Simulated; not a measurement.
## One crystal, many levels of theory: SnS2 (1T monolayer)

Aim: the gap of SnS2 (1T monolayer) at several levels of theory on one structure, with the time that each takes.

Calculated with an electronic-structure code; density functionals, hybrids and G0W0, plane waves, PAW.

## Step 1: Set-up

The cell holds 3 atoms: 1 Sn and 2 S. Cell: a = 3.620 Å, b = 3.620 Å, c = 29.100 Å, α = 90.0°, β = 90.0°, γ = 120.0°. Vacuum lies along c.

The structure was relaxed with PBEsol-D3(BJ). The runs that relaxed it are not among those shown. The Coulomb interaction is cut off across the vacuum.

The logs state that the PAW files were generated under PBE.

## Step 2: PBEsol on the 6×6×1 mesh

Levels along a band path and on the mesh show where this functional puts the band edges.

This step: DFT, PBEsol, plane waves, PAW; PAW set soft_1.

File input.yaml:

```yaml
crystal:
  lattice:
    - [3.6201375168, 0.0, 0.0]
    - [-1.8100687584, 3.1351310548, 0.0]
    - [0.0, 0.0, 29.1]
  atoms:
    - { symbol: Sn, position: [0.0, 0.0, 0.5] }
    - { symbol: S, position: [0.3333333333, 0.6666666667, 0.5508457776] }
    - { symbol: S, position: [0.6666666667, 0.3333333333, 0.4491542224] }
  periodic: [true, true, false]
kpoints:
  mp_grid: { grid: [6, 6, 1] }
  band_path:
    path:
      - [0, 0, 0]
      - [0.5, 0, 0]
      - [0.3333333333333, 0.3333333333333, 0]
      - [0, 0, 0]
    npoints: 10
hamiltonian:
  xc: pbesol
  pseudopotentials: { kind: paw, paw: { folder: soft_1 }, xc_functional: pbe }
scf:
  occupations: { method: fermi_dirac, width: 0.02 }
  n_extra_bands: 5
output:
  eigenvalues: true
  write_density: true
  write_potential: true
  elf: true
  volumetric_format: npy
```

Run with:

```console
> dft run input.yaml --threads 8 --pin off --max-ram 17510MiB --backend cpu --events-out ev --progress --plain --runs-dir out
```

Numbers of over 12 decimals in the logs are rounded to 6 here.

Output:

```text
scf.n_extra_bands = 5 over 13 filled bands (N_el = 26.0): the run solves 18 bands
Engine: dft, x86_64-unknown-linux-gnu
Pseudopotentials: kind: paw
Pseudopotential: Sn, paw, valence charge 14, recommended cutoff 420 eV (normal), soft_1/Sn.paw
Pseudopotential: S, paw, valence charge 6, recommended cutoff 420 eV (normal), soft_1/S.paw
Functional definition: PBEsol
  exchange = pbesol_x
  correlation = pbesol_c
Crystal: 3 atoms, lattice volume = 330.274 Å³
Basis set: ecut = 420 eV, 6337 PW (Γ)
Bands: 18, of which v1, the nominal top of the filled ones, is band 13 counted from 1 (12 counted from 0)
Symmetry: 12 space group operations
Space group: P-3m1 (ITA 164), of the structure as read, at distance tolerance 6.9e-5 Å
k-points: 7 of 36
Non-local potential: Sn, projectors of the file, l = 0: 2, l = 1: 2, l = 2: 2, l = 3: 1
Non-local potential: S, projectors of the file, l = 0: 2, l = 1: 2, l = 2: 1
PAW form: soft (Blöchl's): semilocal exchange-correlation on the pseudo side does not see the compensation charge
PAW frozen core: Sn, regenerated for the run's functional, and the local potential with it (the file was generated under x = pbe(κ = 0.804, μ = 0.219515), c = pbe(β = 0.066725))
PAW frozen core: S, regenerated for the run's functional, and the local potential with it (the file was generated under x = pbe(κ = 0.804, μ = 0.219515), c = pbe(β = 0.066725))
PAW one-centre angular grid: Sn, 590 points (default); XC on 64 Gauss nodes
PAW one-centre angular grid: S, 110 points (default); XC on 64 Gauss nodes
Initial density: superposition of atomic densities (neutral atoms: chi_scale 0, normalization atom)
Initial wavefunctions: pseudopotential atomic-orbital guess
Functional: x = pbesol(κ = 0.804, μ = 0.123457), c = pbesol(β = 0.046)
SCF iter   1: F=—  HF=-7721.338473 eV  |F-HF|=—  |Δ(HF+E_count)|=         —  Δρ=1.76e-2  dr2=1.54e0  ethr=3.10e-3  ⟨swp⟩=17.9  Hψ=1382  notcnv=0
preconditioner: auto → none  [insulator: Δε(μ)=1.998 eV  Ē_g=16.061 eV  σ=0.020 eV  W_gap=1.00  n_scr=16 (ndim 8)  ℏωp=10.4 eV  f_vac=0.760  D(μ)=0.00/eV (n_scr^D=0)  ε∞_Penn≈1.4]
SCF iter   2: F=—  HF=-7720.943517 eV  |F-HF|=—  |Δ(HF+E_count)|=   3.95e-1  Δρ=8.18e-3  dr2=3.38e-1  ethr=3.10e-3  ⟨swp⟩=4.9  Hψ=404  notcnv=0  defer=7
SCF iter   3: F=—  HF=-7720.875679 eV  |F-HF|=—  |Δ(HF+E_count)|=   6.78e-2  Δρ=4.14e-3  dr2=6.45e-2  ethr=1.30e-3  ⟨swp⟩=4.4  Hψ=290  notcnv=0  defer=7
SCF iter   4: F=—  HF=-7720.865372 eV  |F-HF|=—  |Δ(HF+E_count)|=   1.03e-2  Δρ=1.81e-3  dr2=7.29e-3  ethr=2.48e-4  ⟨swp⟩=3.4  Hψ=259  notcnv=0  defer=7
SCF iter   5: F=—  HF=-7720.864519 eV  |F-HF|=—  |Δ(HF+E_count)|=   8.53e-4  Δρ=3.59e-4  dr2=3.13e-4  ethr=2.80e-5  ⟨swp⟩=3.4  Hψ=233  notcnv=0  defer=7
SCF iter   6: F=—  HF=-7720.864554 eV  |F-HF|=—  |Δ(HF+E_count)|=   3.47e-5  Δρ=5.01e-5  dr2=5.77e-6  ethr=1.20e-6  ⟨swp⟩=3.4  Hψ=273  notcnv=0  defer=7
SCF iter   7: F=—  HF=-7720.864537 eV  |F-HF|=—  |Δ(HF+E_count)|=   1.70e-5  Δρ=2.63e-5  dr2=2.97e-6  ethr=2.22e-8  ⟨swp⟩=3.1  Hψ=276  notcnv=0  defer=7
SCF iter   8: F=—  HF=-7720.864535 eV  |F-HF|=—  |Δ(HF+E_count)|=   1.32e-6  Δρ=9.06e-6  dr2=3.48e-7  ethr=1.14e-8  ⟨swp⟩=2.3  Hψ=207  notcnv=0  defer=7
SCF iter   9: F=-7720.864535 eV  HF=-7720.864535 eV  |F-HF|=1.63e-8  |Δ(HF+E_count)|=   1.79e-7  Δρ=1.92e-6  dr2=1.61e-8  ethr=3.85e-10  ⟨swp⟩=16.1  Hψ=646  notcnv=0
SCF 1 converged in 9 iterations: F = -7720.864535 eV  dr2 = 1.61e-8
[...]
NSCF: frozen V_eff on 31 k-points
WARN: The output density's exchange-correlation potential varies sharply where the density is thin. Do not read a vacuum level from v_tot or v_xc, or from such a field of the output density. On a cell that repeats whose density bears no net charge and no dipole along the vacuum's axis use v_es (v_loc + v_h of the components); under efield.dipole_correction with no amplitude use v_es + v_field, which holds any externa [...]
SCF converged after 9 iterations
Free energy (F): -7720.864535 eV
Harris-Foulkes:  -7720.864535 eV  (|F-HF|=1.63e-8)
Internal energy: -7720.864535 eV  (E = F + TS)
E sigma→0 (E₀):  -7720.864535 eV
Fermi energy:    -5.936681 eV
--- Per-component energies (eV) ---
  E_band       = -458.901294
  E_kinetic    = 379.859030
  E_local      = -33468.710808  (includes V_loc(G=0)·N_el)
  E_nonlocal   = 216.845280
  E_hartree    = 16502.056762
  E_xc         = -299.795607
  E_vxc        = -244.504798  (∫ρ·V_xc dr)
  E_paw        = -5483.048911  (= ΣΔE_a)
  E_vpaw       = -346.513299  (= ΣTr[D̂ρ^β])
  E_aug_tail   = 0.000294  (compensation charges beyond the density's cutoff)
  E_ewald      = 14431.520687
  E_core_change = 0.408738  (= ΣΔE_core)
  E_smearing   = -0.000000  (= −TS)
  E_closure    = -0.000000  (closes the sum)
  Σ components = -7720.864535   (vs F -7720.864535, Δ=0.00e0)
--- Band table (eV; the first three rows and the last of 7) ---
  k-point 0: bands = [... 9 lower, -7.1864, -7.1864, -6.7829, -6.7829, -4.1605, -2.9112, -1.2524, -1.2524, ... 1 higher]
  k-point 1: bands = [... 9 lower, -7.8648, -7.8482, -7.5471, -6.7069, -3.6555, -2.0310, -1.0436 (-1.0436°), -0.6431, ... 1 higher]
  k-point 2: bands = [... 9 lower, -8.8804, -8.6910, -7.3170, -6.8840, -4.6395, -1.8211, -0.6283, -0.0755, ... 1 higher]
  k-point 6: bands = [... 9 lower, -10.4410, -10.0361, -7.4506, -7.4506, -4.0335, -0.6595, -0.6595, 0.9099, ... 1 higher]
  ° read free of the cell's end (the report's vacuum.weakly_bound_levels)
```

It took 1.2 s on 8 threads of AMD EPYC 7B13 (Zen 3), shared host; peak memory 0.62 GiB; 7.2 s of CPU time.

Numbers from this step:

| Item | Value |
| --- | --- |
| filled bands | 13 |
| gap | 1.520 eV |
| valence top at | k = (0.150, 0.000, 0.000) |
| conduction bottom at | M |
| least direct gap | 1.812 eV |
| cell height | 29.10 Å |
| thickness between outer atoms | 2.959 Å |
| ionisation potential (top face) | 6.700 eV |
| electron affinity (top face) | 5.180 eV |

Over mesh and path the gap is 1.520 eV, from k = (0.150, 0.000, 0.000) to k = (0.500, 0.000, 0.000). The least direct gap found is 1.812 eV, at k = (0.500, 0.000, 0.000). On the 6×6×1 mesh alone the same run gives 1.526 eV, so that mesh misses an edge of PBEsol: 1.526 − 1.520 = +0.006 eV. The program's warnings for this run: xc potential rough in thin density.

## Step 3: PBEsol+SOC on the 6×6×1 mesh

This run has two-component orbitals with spin-orbit coupling.

This step: DFT, PBEsol with spin-orbit coupling, plane waves, PAW; PAW set soft_1.

File input.yaml:

```yaml
crystal:
  lattice:
    - [3.6201375168, 0.0, 0.0]
    - [-1.8100687584, 3.1351310548, 0.0]
    - [0.0, 0.0, 29.1]
  atoms:
    - { symbol: Sn, position: [0.0, 0.0, 0.5] }
    - { symbol: S, position: [0.3333333333, 0.6666666667, 0.5508457776] }
    - { symbol: S, position: [0.6666666667, 0.3333333333, 0.4491542224] }
  periodic: [true, true, false]
kpoints:
  mp_grid: { grid: [6, 6, 1] }
  band_path:
    path:
      - [0.0, 0.0, 0.0]
      - [0.5, 0.0, 0.0]
      - [0.3333333333, 0.3333333333, 0.0]
      - [0.15, 0.0, 0.0]
    npoints: 1
hamiltonian:
  xc: pbesol
  pseudopotentials: { kind: paw_fr, paw: { folder: soft_1 }, xc_functional: pbe }
scf:
  occupations: { method: fixed }
  n_extra_bands: 10
magnetization:
  noncollinear: true
  spin_orbit: true
output:
  eigenvalues: true
```

Output:

```text
[...]
non-collinear run that drives no moment, with spin-orbit: no starting moment large enough to seed its density (crystal.atoms[].spin), no starting occupations that ask for one, no magnetisation constraint and no magnetic field, so the semilocal B_xc is pinned to zero
Crystal: 3 atoms, lattice volume = 330.274 Å³
Basis set: ecut = 420 eV, 6337 PW (Γ)
Bands: 36, of which v1, the nominal top of the filled ones, is band 26 counted from 1 (25 counted from 0)
Symmetry: 12 space group operations + 12 with time reversal
[...]
k-points: 7 of 36
Projection manifold: j_resolved (fully-relativistic pseudo-atomic orbitals)
[...]
SCF iter   1: F=—  HF=-7723.432589 eV  |F-HF|=—  |Δ(HF+E_count)|=         —  Δρ=1.74e-2  dr2=1.48e0  dr2_m=0.00e0 (ungated)  ethr=3.10e-3  |M|=0.00e0 ∫|m|=0.00e0 μB  |m|>n=0.0e0 m-floor=0.0e0 τ_xc=0.0e0  β_m=0.30  ⟨swp⟩=8.4  Hψ=759  notcnv=0  defer=40
[...]
Magnetization: |M| = 0.0000 μB,  M = (+0.0000, +0.0000, +0.0000) μB
Absolute magnetization: 0.0000 μB (∫|m|)
  site 0: m = (+0.0000, +0.0000, +0.0000) μB, |m| = 0.0000 μB  (R = 1.06 Å)
  site 1: m = (+0.0000, +0.0000, +0.0000) μB, |m| = 0.0000 μB  (R = 1.06 Å)
  site 2: m = (+0.0000, +0.0000, +0.0000) μB, |m| = 0.0000 μB  (R = 1.06 Å)
Free energy (F): -7722.961753 eV
[...]
Internal energy: -7722.961753 eV  (E = F + TS)
E sigma→0 (E₀):  -7722.961753 eV
Fermi energy:    -6.704240 eV
[...]
--- Band table (eV; the first three rows and the last of 7) ---
  k-point 0: bands = [... 22 lower, -6.8037, -6.8037, -6.7579, -6.7579, -4.1546, -4.1546, -2.9474, -2.9474, ... 6 higher]
  k-point 1: bands = [... 22 lower, -7.5407, -7.5407, -6.7042, -6.7042, -3.6532, -3.6532, -2.0710, -2.0710, ... 6 higher]
  k-point 2: bands = [... 22 lower, -7.3165, -7.3165, -6.8810, -6.8810, -4.6358, -4.6358, -1.8400, -1.8400, ... 6 higher]
  k-point 6: bands = [... 22 lower, -7.4540, -7.4540, -7.4445, -7.4445, -4.0286, -4.0286, -0.7730, -0.7730, ... 6 higher]
  ° read free of the cell's end (the report's vacuum.weakly_bound_levels)
[key lines of the parts left out:]
SCF converged after 9 iterations
```

Wall time 3.9 s (8 threads); peak memory 1.4 GiB; 26 s of CPU time.

Numbers from this step:

```yaml
gap: 1.523 eV
valence_top_at: k = (0.150, 0.000, 0.000)
conduction_bottom_at: M
least_direct_gap: 1.815 eV
cell_height: 29.10 Å
thickness_between_outer_atoms: 2.959 Å
ionisation_potential_top_face: 6.698 eV
electron_affinity_top_face: 5.174 eV
```

Over mesh and listed points the gap is 1.523 eV, from k = (0.150, 0.000, 0.000) to k = (0.500, 0.000, 0.000). The least direct gap found is 1.815 eV, at k = (0.500, 0.000, 0.000). On the 6×6×1 mesh alone the same run gives 1.530 eV, so that mesh misses an edge of PBEsol+SOC: 1.530 − 1.523 = +0.007 eV. PBEsol+SOC against PBEsol: 1.523 − 1.520 = +0.003 eV, with the same mesh, set of files (read in its fully relativistic form for the spin-orbit run) and cutoff, and both edges at the same k points. The spin-orbit run sees mesh and listed points alone, so its gap is an upper bound: the coupling can move an edge off these points, and the change over the zone, its sign included where it is small, is not known.

## Step 4: HSE06 on the 6×6×1 mesh

HSE06 mixes in a quarter of exact exchange at short range.

This step: DFT, HSE06, plane waves, PAW; PAW set soft_1.

input.yaml, as its differences from that of step 3:

```diff
@@ -20,10 +20,7 @@
 hamiltonian:
-  xc: pbesol
-  pseudopotentials: { kind: paw_fr, paw: { folder: soft_1 }, xc_functional: pbe }
+  xc: hse06
+  pseudopotentials: { kind: paw, paw: { folder: soft_1 } }
 scf:
   occupations: { method: fixed }
-  n_extra_bands: 10
-magnetization:
-  noncollinear: true
-  spin_orbit: true
+  n_extra_bands: 5
 output:
```

Output:

```text
[...]
davidson cushion auto → on  (no smearing: the cushion is to keep the highest requested band from converging to the state above it; pin scf.eigensolver.cushion to override)
Crystal: 3 atoms, lattice volume = 330.274 Å³
Basis set: ecut = 420 eV, 6337 PW (Γ)
Bands: 18, of which v1, the nominal top of the filled ones, is band 13 counted from 1 (12 counted from 0)
[... 1 set-up line left out ...]
[...]
k-points: 7 of 36
[...]
k-point 0: bands = [... 9 lower, -7.8659, -7.8659, -7.4139, -7.4139, -3.7744, -2.4563, -0.7066, -0.7066, ... 1 higher]
  k-point 1: bands = [... 9 lower, -8.5904, -8.5394, -8.2895, -7.3310, -3.2565, -1.5636, -0.5772, -0.0462, ... 1 higher]
  k-point 2: bands = [... 9 lower, -9.7052, -9.4831, -8.0496, -7.5229, -4.3069, -1.3358, -0.1821, 0.5655, ... 1 higher]
  k-point 6: bands = [... 9 lower, -11.3765, -10.9252, -8.1662, -8.1662, -3.6586, -0.1241, -0.1241, 1.6371, ... 1 higher]
  the weakly bound empty levels are not read free of the cell's end (exact_exchange)
[key lines of the parts left out:]
Free energy (F): -7834.754532 eV
Fermi energy:    -7.331019 eV
```

Elapsed: 26 s, on 8 threads; peak memory 4 GiB; 3 min of CPU time.

Numbers from this step:

| Property | Result |
| --- | --- |
| gap | 2.436 eV |
| valence top at | k = (0.150, 0.000, 0.000) |
| conduction bottom at | M |
| least direct gap | 2.755 eV |
| ionisation potential (top face) | 7.324 eV |
| electron affinity (top face) | 4.888 eV |
| exact-exchange fraction | 0.25 |

Over mesh and listed points the gap is 2.436 eV, from k = (0.150, 0.000, 0.000) to k = (0.500, 0.000, 0.000). The least direct gap found is 2.755 eV, at k = (0.500, 0.000, 0.000). On the 6×6×1 mesh alone the same run gives 2.443 eV, so that mesh misses an edge of HSE06: 2.443 − 2.436 = +0.007 eV. HSE06 against PBEsol: 2.436 − 1.520 = +0.916 eV, with the same mesh, files and cutoff, and both edges at the same k points.

## Step 5: G0W0@PBEsol, 6×6×1 mesh, 487 empty bands, screening to 75 eV, PAW set soft_1 files

G0W0 replaces the xc potential by a self-energy built once from the orbitals of the start. Levels are corrected in the window of bands that the input names, at points of the mesh.

This step: G0W0 on PBEsol, plane waves, PAW; PAW set soft_1.

File input.yaml:

```yaml
crystal:
  lattice:
    - [3.6201375168, 0.0, 0.0]
    - [-1.8100687584, 3.1351310548, 0.0]
    - [0.0, 0.0, 29.1]
  atoms:
    - { symbol: Sn, position: [0.0, 0.0, 0.5] }
    - { symbol: S, position: [0.3333333333, 0.6666666667, 0.5508457776] }
    - { symbol: S, position: [0.6666666667, 0.3333333333, 0.4491542224] }
  periodic: [true, true, false]
kpoints:
  mp_grid: { grid: [6, 6, 1] }
hamiltonian:
  xc: pbesol
  pseudopotentials: { kind: paw, paw: { folder: soft_1 }, xc_functional: pbe }
scf:
  occupations: { method: fixed }
  convergence: { dr2_threshold: 1.0e-10 }
gw:
  n_empty_bands: 487
  ecut_chi: 75.0
  qp_bands: [v2, c2]
  qp_kpoints: band_edges
  screening: { model: contour_deformation }
```

Output:

```text
[...]
Crystal: 3 atoms, lattice volume = 330.274 Å³
Basis set: ecut = 420 eV, 6337 PW (Γ)
Bands: 17, of which v1, the nominal top of the filled ones, is band 13 counted from 1 (12 counted from 0)
[... 1 set-up line left out ...]
[...]
k-points: 7 of 36
[...]
1    15     -2.0311    -7.9494    -3.8364   -12.5725  0.7771    -1.2320    -1.2443  root
[...]
6    12     -7.4506   -17.7430     2.2448   -14.8187  0.7206    -8.1455    -8.1301  root
     6    13     -7.4506   -17.7430     2.2448   -14.8187  0.7206    -8.1455    -8.1301  root
     6    14     -4.0336   -11.0392    -3.3071   -15.2264  0.7529    -3.1352    -3.1535  root
     6    15     -0.6596    -7.8214    -4.1077   -12.7814  0.7731     0.2182     0.1928  root
[key lines of the parts left out:]
SCF converged after 11 iterations
Free energy (F): -7720.864535 eV
Fermi energy:    -6.706949 eV
```

The job ended after 62 s (8 threads; peak memory 4.6 GiB; 7.4 min of CPU time).

This step gave:

```
bands summed                                    : 500
plane waves in the screening matrix             : 515
G0W0 gap over the corrected points              : 2.887 eV
k of the valence top                            : 0, 0.1667, 0
k of the conduction bottom                      : 0, -0.5, 0
starting gap on the mesh                        : 1.526 eV
Z at the valence top                            : 0.7345
Z at the conduction bottom                      : 0.7693
least direct G0W0 gap over the corrected points : 3.205 eV
```

Over all 7 irreducible mesh points the G0W0 gap is 2.887 eV, from k = (0.000, 0.167, 0.000) to k = (0.000, -0.500, 0.000). The PBEsol gap of this run on the mesh is 1.526 eV. The two states that bound the G0W0 gap lie that far apart at the start, so the correction of the gap is 2.887 − 1.526 = +1.361 eV.

## Step 6: All levels together

Each gap is the least one over the points named; times are wall times on shared hosts, not benchmarks. A G0W0 time includes the run's own self-consistent start. Runs with listed points see these and the mesh alone, so an edge that moves elsewhere is missed. Rows marked * are further runs, not shown as steps, whose inputs differ from the G0W0 step on the same start in the columns given; solver thresholds can differ too. Symmetry makes (0.500, 0.000, 0.000) and (0.000, -0.500, 0.000) one point.

```csv
level,mesh,"files, cutoff","bands summed, screening",points,gap (eV),valence top,conduction bottom,least direct gap (eV),time
PBEsol,6×6×1,"soft_1 PAW, 420 eV",-,mesh and path,1.520,"(0.150, 0.000, 0.000)","(0.500, 0.000, 0.000)",1.812,1.2 s
PBEsol+SOC,6×6×1,"soft_1 PAW, 420 eV",-,mesh and listed points,1.523,"(0.150, 0.000, 0.000)","(0.500, 0.000, 0.000)",1.815,3.9 s
HSE06,6×6×1,"soft_1 PAW, 420 eV",-,mesh and listed points,2.436,"(0.150, 0.000, 0.000)","(0.500, 0.000, 0.000)",2.755,26 s
G0W0@PBEsol*,6×6×1,"soft_1 PAW, 420 eV","209, 41 eV",all 7 irreducible mesh points,2.880,"(0.000, 0.167, 0.000)","(0.000, -0.500, 0.000)",3.217,14 s
G0W0@PBEsol,6×6×1,"soft_1 PAW, 420 eV","500, 75 eV",all 7 irreducible mesh points,2.887,"(0.000, 0.167, 0.000)","(0.000, -0.500, 0.000)",3.205,62 s
```

## Step 7: What came out

```json
{"PBEsol, over mesh and path": "1.520 eV", "PBEsol+SOC, over mesh and listed points": "1.523 eV", "HSE06, over mesh and listed points": "2.436 eV", "G0W0@PBEsol (500 bands, 6×6×1), over all 7 irreducible mesh points": "2.887 eV", "known limits": "finite bands, screening cutoff and k mesh; no spin-orbit coupling in G0W0"}
```

What this shows: The rows run from 1.520 eV (PBEsol) to 2.887 eV (G0W0@PBEsol (500 bands, 6×6×1)). They differ in bands and screening cutoff of G0W0 and the points over which the gap was sought as well as in level, so only pairs that share these are like for like. PBEsol+SOC against PBEsol: 1.523 − 1.520 = +0.003 eV, with the same mesh, set of files (read in its fully relativistic form for the spin-orbit run) and cutoff, and both edges at the same k points. The spin-orbit run sees mesh and listed points alone, so its gap is an upper bound: the coupling can move an edge off these points, and the change over the zone, its sign included where it is small, is not known. HSE06 against PBEsol: 2.436 − 1.520 = +0.916 eV, with the same mesh, files and cutoff, and both edges at the same k points. G0W0@PBEsol (500 bands, 6×6×1) moves the gap of its own start on the mesh by 2.887 − 1.526 = +1.361 eV, between the same two levels. Over mesh and path, PBEsol puts the valence top at k = (0.150, 0.000, 0.000), where no G0W0 correction was computed. The G0W0 gap over the whole zone is therefore not known from this run; at its settings it can only be equal to or under the 2.887 eV found, and no correction is carried over from another point. For the start itself the gap is 1.520 eV over mesh and path and 1.526 eV on the mesh of the G0W0 run. What spin-orbit coupling does to the G0W0 levels was not computed, so no sum with the G0W0 gap is formed. For G0W0@PBEsol: from 209 bands and 41 eV to 500 bands and 75 eV the gap moves by 2.887 − 2.880 = +0.007 eV; bands and screening cutoff rise together, so their parts are not told apart. Two runs can't test a law of convergence, so the limit is not known. The G0W0 runs are scalar-relativistic. No pair of G0W0 runs that differ in the mesh alone is shown (6×6×1 is a supercell whose nearest images lie 22 Å apart), so the error from the mesh is not known here. G0W0 is shown with one set of atomic data (soft_1 PAW), so the error from the files is not known here.

[Paths, hosts, dates, memory and timing lines, banners, echoed tables and standing remarks are left out of the program output.]

[Logs are printed without paths, hosts, clocks, repeated set-up lines and the standing remarks that a program may print on its own settings, such as how far it seeks lower states.]

[Runs of the session that timed out or met a known fault of the program may be left out.]

[Cells called generated may have been cut or substituted from an entry of the Crystallography Open Database or the Materials Project.]

[Hosts, paths, dates, database ids (printed as entryN), source tags and the programs' standing remarks are cut or masked in the printed files.]
